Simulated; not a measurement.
# Simulated STM of Rh(111)-(2x2)-C, fcc site, part 2 of 3

Wanted: filled- and empty-state images of Rh(111)-(2x2)-C, fcc site.

Plane-wave DFT, r2SCAN, built-in PAW (the session's first sound run).

So far, work function, upper face (eV): step 2 (relaxing the slab) 5.65.

### 3. Band densities for the images

This step: plane-wave DFT, r2SCAN, built-in PAW; Tersoff-Hamann images.

In the Tersoff-Hamann model the current follows the density of the states between the Fermi level and the bias, at the tip's place. That density is a faint tail, so the mesh is dense, empty bands are added and converged tightly, and narrow windows give the spectrum.

input.yaml

```yaml
crystal:
  lattice:
    - [5.374011537, 0.0, 0.0]
    - [2.6870057685, 4.6540305113, 0.0]
    - [0.0, 0.0, 25.1742218217]
  atoms:
    - { symbol: Rh, position: [0.0, 0.0, 0.3376469811] }
    - { symbol: Rh, position: [0.0, 0.5, 0.3376469811] }
    - { symbol: Rh, position: [0.5, 0.0, 0.3376469811] }
    - { symbol: Rh, position: [0.5, 0.5, 0.3376469811] }
    - { symbol: Rh, position: [0.1666666667, 0.1666666667, 0.4247968854] }
    - { symbol: Rh, position: [0.1666666667, 0.6666666667, 0.4247968854] }
    - { symbol: Rh, position: [0.6666666667, 0.1666666667, 0.4247968854] }
    - { symbol: Rh, position: [0.6666666667, 0.6666666667, 0.4247968854] }
    - { symbol: Rh, position: [0.3338571638, 0.3338571638, 0.5103314878] }
    - { symbol: Rh, position: [0.3338571638, 0.8322856724, 0.5103314878] }
    - { symbol: Rh, position: [0.8322856724, 0.3338571638, 0.5103314878] }
    - { symbol: Rh, position: [0.8333333333, 0.8333333333, 0.5101967911] }
    - { symbol: Rh, position: [-0.0058698347, -0.0058698347, 0.6011440391] }
    - { symbol: Rh, position: [-0.0058698347, 0.5117396695, 0.6011440391] }
    - { symbol: Rh, position: [0.5117396695, -0.0058698347, 0.6011440391] }
    - { symbol: Rh, position: [0.5, 0.5, 0.595416483] }
    - { symbol: C, position: [0.1666666667, 0.1666666667, 0.6401862232] }
kpoints:
  mp_grid: { grid: [12, 12, 1] }
hamiltonian:
  xc: r2scan
scf:
  occupations: { method: fermi_dirac, width: 0.05 }
  convergence: { dr2_threshold: 1.0e-09 }
  n_extra_bands: 33
efield:
  axis: 3
  dipole_correction: true
  ramp_position: 0.97
  ramp_width: 0.06
output:
  band_densities:
    - { e_range: [-0.1, 0] }
    - { e_range: [-0.5, 0] }
    - { e_range: [-1.0, 0] }
    - { e_range: [0, 0.1] }
    - { e_range: [0, 0.5] }
    - { e_range: [0, 1.0] }
    - { e_range: [-2.0, -1.8] }
    - { e_range: [-1.8, -1.6] }
    - { e_range: [-1.6, -1.4] }
    - { e_range: [-1.4, -1.2] }
    - { e_range: [-1.2, -1.0] }
    - { e_range: [-1.0, -0.8] }
    - { e_range: [-0.8, -0.6] }
    - { e_range: [-0.6, -0.4] }
    - { e_range: [-0.4, -0.2] }
    - { e_range: [-0.2, 0.0] }
    - { e_range: [0.0, 0.2] }
    - { e_range: [0.2, 0.4] }
    - { e_range: [0.4, 0.6] }
    - { e_range: [0.6, 0.8] }
    - { e_range: [0.8, 1.0] }
    - { e_range: [1.0, 1.2] }
    - { e_range: [1.2, 1.4] }
    - { e_range: [1.4, 1.6] }
    - { e_range: [1.6, 1.8] }
    - { e_range: [1.8, 2.0] }
  band_residual_tolerance: 0.0001
  dos: { projected: true, e_range: [-5, 4] }
  write_potential: true
  write_density: true
  volumetric_format: npy
```

On the command line:

```bash
> dft run input.yaml --threads 4 --pin off --max-ram 12288MiB --backend cpu --events-out ev --progress --plain --runs-dir out
```

Numbers of over 12 decimals in the logs are rounded to 6 here.

What it wrote:

```text
[...]
Crystal: 17 atoms, lattice volume = 629.628 Å³
Basis set: ecut = 500 eV, 15931 PW (Γ), exchange–correlation on 160×160×768 points (64 copies of the dense FFT grid, shifted against one another)
Bands: 171, of which v1, the nominal top of the filled ones, is band 138 counted from 1 (137 counted from 0)
Symmetry: 6 space group operations
[...]
k-points: 19 of 144 (time reversal used)
[...]
SCF iter   1: F=—  HF=-102888.087767 eV  |F-HF|=—  |Δ(HF+E_count)|=         —  Δρ=9.63e-3  dr2=7.78e-1  dr2_τ=2.35e-1  ethr=1.77e-3  p=-0.038 e·Å  D=-1.10e-2 V/Å  ΔV_dip=0.28 eV  dr2_dipole=1.91e-1  V_vac-E_F(+/−)=5.51/5.23 eV  ⟨swp⟩=8.0  Hψ=14078  notcnv=0  defer=216
[...]
SCF iter  17: F=-102888.244026 eV  HF=-102888.244026 eV  |F-HF|=4.80e-10  |Δ(HF+E_count)|=  3.20e-10  Δρ=1.59e-7  dr2=9.05e-10  dr2_τ=1.28e-11  ethr=1.00e-12  p=-0.072 e·Å  D=-2.06e-2 V/Å  ΔV_dip=0.52 eV  dr2_dipole=2.34e-14  V_vac-E_F(+/−)=5.66/5.14 eV  ⟨swp⟩=9.4  Hψ=5834  notcnv=0
SCF 1 converged in 17 iterations: F = -102888.244026 eV  dr2 = 9.05e-10
[...]
SCF converged after 17 iterations
[...]
Free energy (F): -102888.244026 eV
[...]
Internal energy: -102888.032983 eV  (E = F + TS)
E sigma→0 (E₀):  -102888.138505 eV
Entropy (-TS):   -0.211042 eV (-12.414 meV/atom)
Fermi energy:    4.404245 eV
Dipole field:    D = -0.020649 V/Å  (p = -0.071850 e·Å, saw-weighted, corrected)
Work function:   Φ+ = 5.6619 eV   Φ− = 5.1421 eV
[...]
--- Band table (eV; the first three rows and the last of 19) ---
  k-point 0: bands = [... 134 lower, 4.8028, 4.8028, 4.9768, 5.0063, 5.0063, 5.1383, 5.1536, 5.1979, ... 29 higher]
  k-point 1: bands = [... 134 lower, 4.6701, 4.7897, 4.8186, 4.8553, 4.9325, 5.0580, 5.0778, 5.1314, ... 29 higher]
  k-point 2: bands = [... 134 lower, 4.5369, 4.5960, 4.7072, 4.7097, 4.7890, 4.7921, 4.8164, 4.9647, ... 29 higher]
  k-point 18: bands = [... 134 lower, 3.9706, 4.0025, 4.1838, 4.2274, 4.4032, 4.4082, 4.4841, 4.5301, ... 29 higher]
--- Band densities, each state counted as filled ---
  window                                       electrons  max residual (eV)  cut levels
  e_range: [-0.1, 0]                            2.444444             2.5e-6           0
  e_range: [-0.5, 0]                           10.777778             2.5e-6           0
  e_range: [-1, 0]                             23.597222             2.5e-6           0
  e_range: [0, 0.1]                             2.361111             2.9e-6           0
  e_range: [0, 0.5]                            13.958333             9.2e-6           0
  e_range: [0, 1]                              22.541667             4.1e-5           0
  e_range: [-2, -1.8]                           4.777778             1.8e-6           0
  e_range: [-1.8, -1.6]                         5.097222             2.1e-6           0
  e_range: [-1.6, -1.4]                         4.208333             2.0e-6           0
  e_range: [-1.4, -1.2]                         4.513889             2.2e-6           0
  e_range: [-1.2, -1]                           5.569444             2.0e-6           0
  e_range: [-1, -0.8]                           4.611111             2.1e-6           0
  e_range: [-0.8, -0.6]                         5.527778             2.2e-6           0
  e_range: [-0.6, -0.4]                         4.638889             2.1e-6           0
  e_range: [-0.4, -0.2]                         4.263889             2.2e-6           0
  e_range: [-0.2, 0]                            4.555556             2.5e-6           0
  e_range: [0, 0.2]                             5.402778             4.1e-6           0
  e_range: [0.2, 0.4]                           5.388889             7.1e-6           0
  e_range: [0.4, 0.6]                           5.555556             3.9e-5           0
  e_range: [0.6, 0.8]                           4.111111             4.1e-5           0
  e_range: [0.8, 1]                             2.083333             2.5e-5           0
  e_range: [1, 1.2]                             1.041667             3.3e-5           0
  e_range: [1.2, 1.4]                           0.791667             2.2e-5           0
  e_range: [1.4, 1.6]                           0.694444             1.6e-5           0
  e_range: [1.6, 1.8]                           1.902778             1.6e-5           0
  e_range: [1.8, 2]                             0.666667             1.3e-5           0
```

It took 2.3 min on 4 threads of AMD EPYC 9R14 (Zen 4), shared host; peak memory 5.2 GiB; 8.9 min of CPU time.

In the SCF lines HF is the Harris–Foulkes energy and dr2 the Hartree energy of the density residual, in eV; the loop may stop once dr2 is under the threshold and the program's other checks hold. Hψ counts applications of the Hamiltonian.

This step gave:

```
energy at zero smearing        : -102888.1385 eV
work function, upper face      : 5.662 eV
work function, lower face      : 5.142 eV
dipole along the normal        : -0.07185 e·Å
decay constant at -0.1 V       : 1.330 Å⁻¹
decay constant at -0.5 V       : 1.376 Å⁻¹
decay constant at -1 V         : 1.399 Å⁻¹
decay constant at +0.1 V       : 1.311 Å⁻¹
decay constant at +0.5 V       : 1.322 Å⁻¹
decay constant at +1 V         : 1.308 Å⁻¹
step between the vacuum levels : 0.5198 eV
```

Tip height over the top atom over a1 and a2. Constant current at the density 3.063e-06 e/Å^3, sample bias +0.5 V.

Values in Å, 12 rows by 16 columns, each cell a mean:
```
3.50 3.54 3.56 3.59 3.60 3.60 3.59 3.56 3.53 3.49 3.46 3.44 3.42 3.43 3.44 3.47
3.45 3.47 3.48 3.50 3.51 3.51 3.51 3.50 3.48 3.47 3.45 3.44 3.42 3.42 3.43 3.43
3.42 3.42 3.42 3.42 3.42 3.42 3.42 3.42 3.42 3.42 3.42 3.42 3.42 3.42 3.42 3.42
3.43 3.41 3.39 3.38 3.36 3.36 3.36 3.36 3.36 3.36 3.37 3.39 3.41 3.43 3.44 3.44
3.47 3.45 3.42 3.39 3.35 3.34 3.33 3.33 3.33 3.34 3.35 3.37 3.41 3.44 3.47 3.48
3.53 3.52 3.48 3.44 3.38 3.35 3.33 3.33 3.33 3.33 3.34 3.36 3.41 3.46 3.50 3.53
3.60 3.60 3.57 3.53 3.46 3.41 3.36 3.34 3.33 3.33 3.34 3.36 3.41 3.47 3.53 3.57
3.65 3.66 3.65 3.62 3.56 3.49 3.43 3.38 3.34 3.34 3.34 3.36 3.41 3.48 3.54 3.60
3.67 3.70 3.71 3.69 3.64 3.58 3.51 3.44 3.38 3.36 3.35 3.37 3.41 3.47 3.55 3.61
3.66 3.71 3.73 3.73 3.70 3.65 3.59 3.53 3.45 3.41 3.38 3.38 3.41 3.46 3.53 3.60
3.63 3.67 3.71 3.72 3.71 3.68 3.63 3.58 3.51 3.46 3.42 3.40 3.41 3.45 3.50 3.56
3.57 3.62 3.65 3.68 3.68 3.67 3.64 3.60 3.54 3.49 3.45 3.42 3.42 3.44 3.47 3.52
```
Columns: a1 from 0 to 0.95; rows upwards: a2 from 0 to 0.95.

Tip height over the top atom over a1 and a2. Constant current at the density 6.368e-06 e/Å^3, sample bias +1 V.

Ten even steps from '0' (3.30 Å) to '9' (3.80 Å):
```
34567777654321000012
23445666544321000001
11234444443211000000
00112233322110000000
00001112211100000000
00000001110000000000
10000000000000000111
21100000000000001122
33211000000000011233
44432100000000012344
55544211000000112445
77765432100000123456
78877643210000123467
88988764310000013467
89999876421000012467
89999987542100012457
78999987643100001346
78999998754210001245
57889988754310000134
45778887754321000123
```
Columns: a1 from 0 to 0.95; rows upwards: a2 from 0 to 0.95.

Tip height over the top atom over a1 and a2. Constant current at the density 2.303e-06 e/Å^3, sample bias -0.5 V.

Values in Å, 12 rows by 16 columns, each cell a mean:
```
3.48 3.52 3.55 3.57 3.59 3.58 3.57 3.55 3.51 3.48 3.44 3.42 3.40 3.40 3.42 3.44
3.43 3.46 3.48 3.50 3.52 3.52 3.52 3.51 3.48 3.46 3.44 3.42 3.40 3.39 3.40 3.41
3.41 3.42 3.43 3.44 3.46 3.46 3.47 3.46 3.45 3.44 3.42 3.41 3.40 3.40 3.40 3.40
3.42 3.41 3.41 3.41 3.42 3.43 3.43 3.43 3.42 3.42 3.41 3.41 3.41 3.42 3.42 3.42
3.46 3.45 3.43 3.42 3.41 3.41 3.42 3.42 3.42 3.41 3.41 3.41 3.43 3.44 3.45 3.46
3.51 3.50 3.48 3.46 3.43 3.42 3.42 3.42 3.42 3.42 3.42 3.42 3.44 3.47 3.49 3.51
3.57 3.57 3.56 3.53 3.49 3.45 3.43 3.42 3.42 3.42 3.42 3.43 3.46 3.49 3.53 3.56
3.62 3.63 3.62 3.60 3.55 3.51 3.47 3.44 3.42 3.42 3.42 3.43 3.46 3.50 3.54 3.58
3.64 3.66 3.67 3.65 3.62 3.57 3.52 3.47 3.43 3.42 3.41 3.42 3.45 3.49 3.54 3.59
3.63 3.67 3.69 3.69 3.66 3.63 3.58 3.52 3.47 3.43 3.41 3.41 3.44 3.47 3.52 3.58
3.60 3.64 3.67 3.68 3.67 3.64 3.61 3.56 3.50 3.45 3.42 3.41 3.42 3.45 3.49 3.54
3.55 3.59 3.62 3.64 3.65 3.63 3.61 3.57 3.52 3.47 3.44 3.41 3.41 3.42 3.46 3.50
```
Columns: a1 from 0 to 0.95; rows upwards: a2 from 0 to 0.95.

Tip height over the top atom over a1 and a2. Constant current at the density 4.869e-06 e/Å^3, sample bias -1 V.

Ten even steps from '0' (3.31 Å) to '9' (3.67 Å):
```
56677777766555444455
55566666665555444445
44445555554444444444
44443333333444444444
44333222222333444444
44332211111223344444
44332111001112334455
54432110000011234455
55443210000001234455
66543211000001123456
77665321000000123566
77776532100000123567
88887653211001123567
89998765321111123567
89999876532211223567
89999987653322233567
89999998764433334467
78999998765443334456
77899998776544444456
67788888776554444455
```
Columns: a1 from 0 to 0.95; rows upwards: a2 from 0 to 0.95.

Density over a1 and a2. Constant height 3.5 Å over the top atom, sample bias +0.5 V.

Values in units of 1e-6 e/Å³, 12 rows by 16 columns, each cell a mean:
```
3.1 3.4 3.7 3.9 4.1 4.0 3.9 3.6 3.3 3.0 2.8 2.6 2.5 2.5 2.6 2.8
2.7 2.8 2.9 3.1 3.2 3.2 3.2 3.1 2.9 2.8 2.7 2.6 2.5 2.5 2.5 2.6
2.5 2.5 2.5 2.5 2.5 2.5 2.5 2.5 2.5 2.5 2.5 2.5 2.5 2.5 2.5 2.5
2.6 2.4 2.3 2.2 2.2 2.1 2.1 2.1 2.1 2.2 2.2 2.3 2.5 2.6 2.6 2.6
2.9 2.7 2.5 2.3 2.1 2.0 2.0 2.0 2.0 2.0 2.1 2.2 2.4 2.6 2.8 2.9
3.3 3.2 2.9 2.6 2.3 2.1 2.0 2.0 2.0 2.0 2.0 2.2 2.4 2.8 3.1 3.3
4.0 4.0 3.8 3.3 2.8 2.4 2.2 2.0 2.0 2.0 2.0 2.2 2.5 2.9 3.3 3.8
4.6 4.8 4.7 4.3 3.6 3.0 2.6 2.2 2.1 2.0 2.0 2.2 2.5 2.9 3.5 4.1
5.0 5.4 5.5 5.2 4.5 3.8 3.2 2.7 2.3 2.1 2.1 2.2 2.5 2.9 3.5 4.2
4.9 5.5 5.9 5.9 5.4 4.7 4.0 3.3 2.7 2.4 2.3 2.3 2.4 2.8 3.3 4.0
4.4 5.0 5.5 5.7 5.6 5.1 4.5 3.8 3.1 2.7 2.5 2.4 2.5 2.7 3.1 3.6
3.7 4.2 4.7 5.0 5.1 4.9 4.5 4.0 3.4 3.0 2.7 2.5 2.5 2.6 2.8 3.2
```
Columns: a1 from 0 to 0.95; rows upwards: a2 from 0 to 0.95.

The local density of states 4 A over the top atom by energy, zero at the Fermi level; values in e/(Å³ eV):

| energy (eV) | mean over the cell | over C (atom 17) | over Rh (atom 13) |
| --- | --- | --- | --- |
| -1.90 | 8.9e-7 | 1.2e-6 | 9.3e-7 |
| -1.70 | 7.0e-7 | 9.8e-7 | 7.8e-7 |
| -1.50 | 9.5e-7 | 1.5e-6 | 1.1e-6 |
| -1.30 | 8.8e-7 | 1.7e-6 | 1.0e-6 |
| -1.10 | 1.5e-6 | 2.0e-6 | 1.7e-6 |
| -0.90 | 1.4e-6 | 1.9e-6 | 1.7e-6 |
| -0.70 | 9.1e-7 | 1.6e-6 | 1.1e-6 |
| -0.50 | 1.2e-6 | 1.7e-6 | 1.4e-6 |
| -0.30 | 9.6e-7 | 1.6e-6 | 1.0e-6 |
| -0.10 | 1.5e-6 | 2.3e-6 | 1.5e-6 |
| -0.05 | 1.6e-6 | 1.9e-6 | 1.6e-6 |
| 0.05 | 1.0e-6 | 9.6e-7 | 1.1e-6 |
| 0.10 | 1.3e-6 | 1.3e-6 | 1.5e-6 |
| 0.30 | 1.8e-6 | 3.4e-6 | 2.0e-6 |
| 0.50 | 1.9e-6 | 5.1e-6 | 2.2e-6 |
| 0.70 | 1.4e-6 | 3.1e-6 | 1.5e-6 |
| 0.90 | 2.2e-6 | 5.1e-6 | 2.3e-6 |
| 1.10 | 2.6e-6 | 3.1e-6 | 2.2e-6 |
| 1.30 | 3.1e-6 | 5.6e-6 | 3.7e-6 |
| 1.50 | 2.9e-6 | 2.5e-6 | 2.9e-6 |
| 1.70 | 9.9e-6 | 1.6e-5 | 1.0e-5 |
| 1.90 | 4.1e-6 | 6.4e-6 | 5.0e-6 |

States from 0 to 0.5 eV. Planar mean of the window's density against height over the top atom:

| height over the top atom (Å) | planar mean of the window's density (e/Å³) |
| --- | --- |
| 1.50 | 6.4e-4 |
| 1.75 | 3.3e-4 |
| 2.00 | 1.7e-4 |
| 2.25 | 8.7e-5 |
| 2.50 | 4.4e-5 |
| 2.75 | 2.3e-5 |
| 3.00 | 1.2e-5 |
| 3.25 | 6.0e-6 |
| 3.50 | 3.1e-6 |
| 3.75 | 1.6e-6 |
| 4.00 | 8.1e-7 |
| 4.25 | 4.2e-7 |
| 4.50 | 2.2e-7 |
| 4.75 | 1.1e-7 |
| 5.00 | 5.9e-8 |
| 5.25 | 3.1e-8 |
| 5.50 | 1.6e-8 |
| 5.75 | 8.4e-9 |
| 6.00 | 4.4e-9 |
| 6.25 | 2.3e-9 |
| 6.50 | 1.2e-9 |
| 6.75 | 6.5e-10 |
| 7.00 | 3.5e-10 |
| 7.25 | 1.9e-10 |

Projected DOS per atom over height of the atomic layer and energy from the Fermi level. Layers: Rh4 Rh4 Rh4 Rh4 C from below.

Values in states/eV, 22 rows by 5 columns, each cell a mean:
```
0.17 0.18 0.16 0.19 0.43
0.20 0.16 0.17 0.14 0.37
0.22 0.18 0.18 0.21 0.63
0.26 0.23 0.21 0.36 0.97
0.18 0.16 0.18 0.33 0.75
0.34 0.27 0.28 0.38 0.78
0.21 0.14 0.20 0.25 0.30
0.88 0.71 0.72 0.55 0.38
1.60 1.88 1.78 1.12 0.31
1.77 1.71 1.54 1.41 0.31
1.59 1.10 1.12 1.37 0.28
1.96 1.22 1.26 1.81 0.33
1.91 1.12 1.55 1.57 0.40
1.68 1.14 1.32 1.45 0.24
1.76 1.04 0.97 1.69 0.34
2.23 1.30 1.30 1.45 0.29
1.96 1.98 1.94 1.66 0.20
1.58 1.78 1.75 1.70 0.29
1.10 1.22 1.34 1.15 0.35
1.04 1.15 1.21 1.11 0.34
1.48 1.26 1.48 1.53 0.64
1.18 1.30 1.04 1.13 0.76
```
Columns: height of the atomic layer (Å) from 8.5 to 16.1 (not evenly spaced); rows upwards: energy from the Fermi level (eV) from -4.97 to 3.92.

Band density in the ca plane at fractional y = 0.167, with atoms of Rh and C within 0.2 Å of it.

Values in units of 1e-2 Å⁻³, 8 rows by 16 columns, each cell a mean:
```
1.2 1.0 0.2 0.3 0.6 1.3 0.3 1.2 0.5 0.1 0.0 0.0 0.0 0.0 0.0 0.0
0.5 0.4 1.3 2.7 0.3 0.6 0.2 0.7 0.3 0.1 0.0 0.0 0.0 0.0 0.0 0.0
0.2 0.1 3.6 7.1 0.3 0.1 0.1 0.2 0.2 0.0 0.0 0.0 0.0 0.0 0.0 0.0
0.5 0.4 1.4 2.8 0.3 0.5 0.2 0.7 0.3 0.1 0.0 0.0 0.0 0.0 0.0 0.0
1.2 1.0 0.2 0.3 0.6 1.3 0.3 1.2 0.5 0.1 0.0 0.0 0.0 0.0 0.0 0.0
0.5 0.4 1.2 2.6 0.3 0.6 0.2 0.5 0.6 0.2 0.0 0.0 0.0 0.0 0.0 0.0
0.2 0.2 2.8 6.2 0.3 0.1 0.1 0.2 1.0 0.4 0.0 0.0 0.0 0.0 0.0 0.0
0.5 0.4 1.4 2.8 0.3 0.5 0.2 0.5 0.6 0.2 0.0 0.0 0.0 0.0 0.0 0.0
```
Columns run along c (16.0 Å, from fractional 0.30 to 0.94 of the cell), rows up along a (5.4 Å). Atoms in or near the plane, at fractional coordinates: Rh at (0.42, 0.17), Rh at (0.42, 0.67), C at (0.64, 0.17).

Band density in the ca plane at fractional y = 0.167, with atoms of Rh and C within 0.2 Å of it.

Values in Å⁻³, 8 rows by 16 columns, each cell a mean:
```
0.05 0.06 0.01 0.01 0.02 0.07 0.01 0.05 0.02 0.00 0.00 0.00 0.00 0.00 0.00 0.00
0.02 0.02 0.04 0.10 0.01 0.03 0.01 0.03 0.01 0.00 0.00 0.00 0.00 0.00 0.00 0.00
0.01 0.01 0.10 0.24 0.01 0.01 0.00 0.01 0.01 0.00 0.00 0.00 0.00 0.00 0.00 0.00
0.02 0.02 0.05 0.10 0.01 0.03 0.01 0.03 0.01 0.00 0.00 0.00 0.00 0.00 0.00 0.00
0.05 0.06 0.01 0.01 0.02 0.07 0.01 0.05 0.02 0.00 0.00 0.00 0.00 0.00 0.00 0.00
0.03 0.02 0.05 0.11 0.02 0.03 0.01 0.02 0.02 0.01 0.00 0.00 0.00 0.00 0.00 0.00
0.01 0.01 0.10 0.25 0.01 0.01 0.00 0.01 0.04 0.03 0.00 0.00 0.00 0.00 0.00 0.00
0.03 0.02 0.06 0.12 0.02 0.02 0.01 0.02 0.02 0.01 0.00 0.00 0.00 0.00 0.00 0.00
```
Columns run along c (16.0 Å, from fractional 0.30 to 0.94 of the cell), rows up along a (5.4 Å). Atoms in or near the plane, at fractional coordinates: Rh at (0.42, 0.17), Rh at (0.42, 0.67), C at (0.64, 0.17).

Band density in the ca plane at fractional y = 0.167, with atoms of Rh and C within 0.2 Å of it.

Ten steps, logarithmic in the rise over the least value, from '0' (0.00 Å⁻³) to '9' (0.74 Å⁻³), each cell a mean:
```
56676322332246664235665432100000000000000000
56665323433246664235666431000000000000000000
45544336775334553224444321000000000000000000
33322358987422332112333221000000000000000000
22222368997411221112222211000000000000000000
33332357887322332123333321000000000000000000
45554335665334554234555421000000000000000000
56676323332246664235666431100000000000000000
56665323443246664235565332100000000000000000
45544246776334553223444443210000000000000000
33332358997422332112234554310000000000000000
22222368997421221111224565310000000000000000
33332358997422332112334554310000000000000000
45554336665334553224454333200000000000000000
```
Columns run along c (16.0 Å, from fractional 0.30 to 0.94 of the cell), rows up along a (5.4 Å). Atoms in or near the plane, at fractional coordinates: Rh at (0.42, 0.17), Rh at (0.42, 0.67), C at (0.64, 0.17).

By hand: a state at energy E under a flat barrier decays with κ = 0.512 √(barrier in eV) Å⁻¹. For the window at +0.1 V the mean barrier is 5.66 − (+0.05) = 5.61 eV, so κ = 1.21 Å⁻¹ for states at the zone centre; the fit gives 1.31 Å⁻¹. It is larger, as for states with momentum along the surface, which decay faster.

Over the biases and setpoints the corrugation runs from 0.088 to 0.50 Å.

[end of part 2 of 3]

[Logs are printed without paths, hosts, clocks, repeated set-up lines and the standing remarks that a program may print on its own settings, such as how far it seeks lower states.]

[Hosts, paths, dates, database ids (printed as entryN), source tags and the programs' standing remarks are cut or masked in the printed files.]
